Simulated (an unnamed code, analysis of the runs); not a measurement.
# Scatterers in a linear C chain, part 5 of 5

Wanted: T(E), conductance and thermopower of the chain with each of a few defects.

unnamed code; DFT PBEsol, plane waves, PAW; relaxation of a chain's period (the session's first sound run).

So far, transmission at the energy nearest the Fermi level, one spin: step 5 (the open system, 17 atoms, defect Cl placed at the side, top site) 1.07; step 7 (transmission between the leads, 16 atoms, defect one atom moved sideways, not …) 1.99; step 10 (the open system, 16 atoms, defect one C replaced by P) 1.95.

## 11. Landauer integrals, 16 atoms

This step: Landauer integrals over the computed T(E), interpolated linearly between its energies (analysis of the runs above).

Numbers from this step:

```yaml
conductance_at_300_k_interpolated_from_t_e: 1.955 G₀
thermopower_at_300_k: -0.02557 μV/K
```

T(E) held rigid; rough near sharp steps of T(E). The conductance at 300 K by shift of the leads' level:

shift of the leads' level (eV), conductance at 300 K (G₀) and a bar from the least value:
```
    -1.65       1.90 
    -1.55       1.91 ##
    -1.45       1.91 #####
    -1.40       1.92 ######
    -1.30       1.92 ########
    -1.20       1.93 #########
    -1.10       1.93 ###########
    -1.05       1.94 ############
    -0.95       1.94 #############
    -0.85       1.94 ##############
    -0.75       1.95 ###############
    -0.65       1.95 ################
    -0.60       1.95 ################
    -0.50       1.95 #################
    -0.40       1.95 #################
    -0.30       1.95 #################
    -0.20       1.95 ##################
    -0.15       1.95 ##################
    -0.05       1.95 ##################
     0.05       1.96 ##################
     0.15       1.96 ##################
     0.20       1.96 ###################
     0.30       1.96 ###################
     0.40       1.96 ###################
     0.50       1.96 ####################
     0.60       1.96 ####################
     0.65       1.96 #####################
     0.75       1.96 #####################
     0.85       1.97 ######################
     0.95       1.97 #######################
     1.05       1.97 ########################
     1.10       1.97 ########################
     1.20       1.98 #########################
     1.30       1.98 ##########################
     1.40       1.98 ############################
     1.45       1.99 ############################
     1.55       1.99 #############################
     1.65       1.99 ##############################
```

T(E) held rigid; rough near sharp steps of T(E). The thermopower at 300 K by shift of the leads' level:

```csv
shift of the leads' level (eV),thermopower at 300 K (μV/K)
-1.65,-0.293
-1.55,-0.272
-1.45,-0.250
-1.40,-0.238
-1.30,-0.215
-1.20,-0.192
-1.10,-0.169
-1.05,-0.158
-0.95,-0.136
-0.85,-0.116
-0.75,-0.0967
-0.65,-0.0794
-0.60,-0.0716
-0.50,-0.0574
-0.40,-0.0458
-0.30,-0.0366
-0.20,-0.0302
-0.15,-0.0280
-0.05,-0.0257
0.05,-0.0261
0.15,-0.0292
0.20,-0.0317
0.30,-0.0382
0.40,-0.0468
0.50,-0.0571
0.60,-0.0681
0.65,-0.0739
0.75,-0.0854
0.85,-0.0961
0.95,-0.106
1.05,-0.113
1.10,-0.117
1.20,-0.120
1.30,-0.121
1.40,-0.119
1.45,-0.117
1.55,-0.110
1.65,-0.0995
```

The two levels move by half the bias each and T(E) is held rigid. Table of current from the zero-bias T(E) by bias:

```csv
bias (V),current from the zero-bias T(E) (μA)
0.000,0
0.100,15.1
0.200,30.3
0.300,45.4
0.400,60.6
0.500,75.7
0.600,90.9
0.700,106
0.800,121
0.900,136
1.000,151
1.100,167
1.200,182
1.300,197
1.400,212
1.500,227
1.600,242
1.700,258
1.800,273
1.900,288
2.000,303
```

The thermopower is -0.0256 μV/K. The Lorenz ratio is 1.00, where the Wiedemann-Franz law gives 1. Moving the level by up to 0.1 eV either way gives -0.027 to -0.026 μV/K.

## 12. A repeat with changed settings: scf.n_extra_bands = 2 and basis.ecutwfc = "700 eV"

This step: DFT PBEsol, plane waves, PAW; transmission of a junction in a chain; changed: scf.n_extra_bands = 2, basis.ecutwfc = "700 eV" (unnamed code).

System of this step: linear C chain, Cl placed at the side, top site. The cell holds 17 atoms: 16 C and 1 Cl. Cell: a = 7.500 Å, b = 7.500 Å, c = 20.498 Å, α = 90.0°, β = 90.0°, γ = 90.0°. Regions: held atoms, 7 atoms (7 C); free atoms, 10 atoms (9 C and 1 Cl). Vacuum lies along a. The structure's axis is c.

The atoms of the transmission run (Cl placed at the side, top site) are kept and the input is varied, to see whether the result depends on it. The ELF is not written this time.

Input file input.yaml:

```yaml
crystal:
  lattice:
    - [7.5, 0.0, 0.0]
    - [0.0, 7.5, 0.0]
    - [0.0, 0.0, 20.4980740246]
  atoms:
    - { symbol: C, position: [0.5, 0.5, 0.0] }
    - { symbol: C, position: [0.5, 0.5, 0.0625] }
    - { symbol: C, position: [0.5, 0.5, 0.125] }
    - { symbol: C, position: [0.5, 0.5, 0.1875] }
    - { symbol: C, position: [0.5, 0.5030408328, 0.2511417261] }
    - { symbol: C, position: [0.5, 0.5094670183, 0.3134474919] }
    - { symbol: C, position: [0.5, 0.5269003063, 0.3772963471] }
    - { symbol: C, position: [0.5, 0.549507855, 0.4384979757] }
    - { symbol: C, position: [0.5, 0.6210627379, 0.5] }
    - { symbol: C, position: [0.5, 0.549507855, 0.5615020243] }
    - { symbol: C, position: [0.5, 0.5269003063, 0.6227036529] }
    - { symbol: C, position: [0.5, 0.5094670183, 0.6865525081] }
    - { symbol: C, position: [0.5, 0.5030408328, 0.7488582739] }
    - { symbol: C, position: [0.5, 0.5, 0.8125] }
    - { symbol: C, position: [0.5, 0.5, 0.875] }
    - { symbol: C, position: [0.5, 0.5, 0.9375] }
    - { symbol: Cl, position: [0.5, 0.8588959068, 0.5] }
kpoints:
  mp_grid: { grid: [1, 1, 6] }
scf:
  occupations: { method: fermi_dirac, width: 0.05 }
  n_extra_bands: 2
hamiltonian:
  xc: pbesol
output:
  transmission:
    e_range: [-2, 2]
    de: 0.035
    kmesh: [1, 1]
    reduced_basis: true
    leads: [[15, 0]]
  dos: { projected: true, e_range: [-4, 3] }
  write_potential: true
  write_density: true
  volumetric_format: npy
basis:
  ecutwfc: "700 eV"
```

Launch:

```sh
$ dft run input.yaml --threads 4 --pin off --max-ram 8192MiB --backend cpu --events-out ev --progress --plain --runs-dir out
```

Numbers of over 12 decimals in the logs are rounded to 6 here.

Log:

```text
[...]
Crystal: 17 atoms, lattice volume = 1153.017 Å³
Basis set: ecut = 700 eV, 48453 PW (Γ)
Bands: 38, of which v1, the nominal top of the filled ones, is band 36 counted from 1 (35 counted from 0)
Symmetry: 4 space group operations
[...]
k-points: 4 of 6
[...]
SCF iter   1: F=—  HF=-4990.136070 eV  |F-HF|=—  |Δ(HF+E_count)|=         —  Δρ=3.48e-3  dr2=9.59e-2  ethr=1.77e-3  ⟨swp⟩=6.5  Hψ=708  notcnv=0
[...]
SCF iter   9: F=-4990.150948 eV  HF=-4990.150948 eV  |F-HF|=3.67e-8  |Δ(HF+E_count)|=   8.01e-8  Δρ=2.00e-6  dr2=7.23e-8  ethr=1.41e-10  ⟨swp⟩=1.8  Hψ=484  notcnv=0
SCF 1 converged in 9 iterations: F = -4990.150948 eV  dr2 = 7.23e-8
[...]
transmission: 34 of 204 steps passed
transmission: 68 of 204 steps passed
[...]
transmission: 204 of 204 steps passed
[...]
SCF converged after 9 iterations
Free energy (F): -4990.150948 eV
[...]
Internal energy: -4990.079152 eV  (E = F + TS)
E sigma→0 (E₀):  -4990.115050 eV
Entropy (-TS):   -0.071795 eV (-4.223 meV/atom)
Fermi energy:    -3.700737 eV
[...]
--- Band table (eV) ---
  k-point 0: bands = [... 32 lower, -5.6145, -4.9916, -3.6844, -3.6763, -3.6029, -2.5565]
  k-point 1: bands = [... 32 lower, -5.4676, -4.9471, -4.0795, -3.6589, -3.2640, -2.4781]
  k-point 2: bands = [... 32 lower, -5.1903, -4.8606, -4.4536, -3.7645, -2.8378, -2.3119]
  k-point 3: bands = [... 32 lower, -4.9570, -4.8170, -4.7152, -3.8164, -2.5039, -2.2310]
--- Transmission ---
  basis      : 829 plane waves across, 34 finite elements along
  points     : 1, standing for a mesh of 1 x 1
[...]
filled         : 11.7 meV under the level at which it is neutral
    channels       : 2.000000e0 a spin
[...]
junction   : crystal 0 to crystal 0, 0.11 to 19.33 Å
    transmission   : 1.066328e0 a spin
[...]
conductance    : 1.4688e14 S/m² at 300 K (1.4688e14 on every other energy)
[...]
resistance     : 3.1786e-3 Ω µm² beyond half of each lead's own
```

The job ended after 34 s (4 threads of Intel Xeon Platinum 8259CL at 2.50GHz (Skylake/Cascade Lake), shared host; peak memory 2.4 GiB).

Numbers from this step:

* energy at zero smearing: -4990.1150 eV
* transmission at the energy nearest the Fermi level, one spin: 1.066
* step of the lead's Hamiltonian: 6.6 meV
* conductance of the junction: 1.066 G₀

The transmission, one spin by energy, zero at the Fermi level:

```csv
energy (eV),"transmission, one spin"
-2.00,0.735
-1.90,0.774
-1.79,0.807
-1.69,0.834
-1.58,0.858
-1.48,0.879
-1.37,0.899
-1.23,0.924
-1.12,0.942
-1.02,0.960
-0.92,0.977
-0.81,0.993
-0.70,1.01
-0.60,1.02
-0.49,1.03
-0.39,1.04
-0.28,1.05
-0.18,1.06
-0.07,1.06
-0.01,1.07
0.07,1.07
0.17,1.07
0.28,1.07
0.38,1.07
0.48,1.06
0.59,1.06
0.69,1.06
0.80,1.06
0.91,1.06
1.01,1.06
1.11,1.06
1.22,1.06
1.36,1.07
1.47,1.08
1.57,1.09
1.68,1.10
1.78,1.12
1.89,1.14
1.99,1.16
```

The open channels of the lead, one spin stays at 2 for energy from -2 to 1.99 eV.

It took 34 s against 17 s for the run it varies, and the conductance is 1.07 G₀ against 1.07 G₀.

The transmission at the energy nearest the Fermi level, one spin, channels at the energy nearest the Fermi level, one spin, step of the lead's Hamiltonian and conductance of the junction stay within 0.2 % plus 0.001 of the run it varies.

## 13. What came out

| Item | Value |
| --- | --- |
| conductance of the perfect wire | 2.00 G₀ |
| conductance, Cl placed at the side, top site | 1.07 G₀ |
| thermopower, Cl placed at the side, top site | -0.166 μV/K |
| conductance, one atom moved sideways, not relaxed | 1.99 G₀ |
| thermopower, one atom moved sideways, not relaxed | 0.0320 μV/K |
| conductance, one C replaced by P | 1.95 G₀ |
| thermopower, one C replaced by P | -0.0256 μV/K |

In words: The lowest conductance comes with Cl placed at the side, top site (1.07 G₀) and the highest with one atom moved sideways, not relaxed (1.99 G₀). With Cl placed at the side, top site, 53 % of the conductance of that run's own lead (2.00 G₀) is left. With one atom moved sideways, not relaxed, 99 % of the conductance of that run's own lead (2.00 G₀) is left, so it scatters little at the Fermi level. With one C replaced by P, 98 % of the conductance of that run's own lead (2.00 G₀) is left, so it scatters little at the Fermi level. Transport is coherent and elastic here: the atoms are frozen, so scattering by vibrations plays no part. Adsorbates are named by the site where they were placed; the distances after each relaxation show where they ended. The free region is short: held atoms still bear up to 0.8 eV/Å after a relaxation. The adsorbed Cl moved by 1.0 Å in the relaxation, so the site named is where it was put. A cell with an odd number of electrons ran without spin; a level of the scatterer near the Fermi level could split if spin were allowed. The program marked the mesh across the current as unconverged (a run): one point across may be too few, as where atoms come near their images or a face has no vacuum. The lead's cell of one atom keeps the chain straight and evenly spaced; a zigzag or dimerised form may lie lower.

[Logs are printed without paths, hosts, clocks, repeated set-up lines and the standing remarks that a program may print on its own settings, such as how far it seeks lower states.]

[Hosts, paths, dates, database ids (printed as entryN), source tags and the programs' standing remarks are cut or masked in the printed files.]
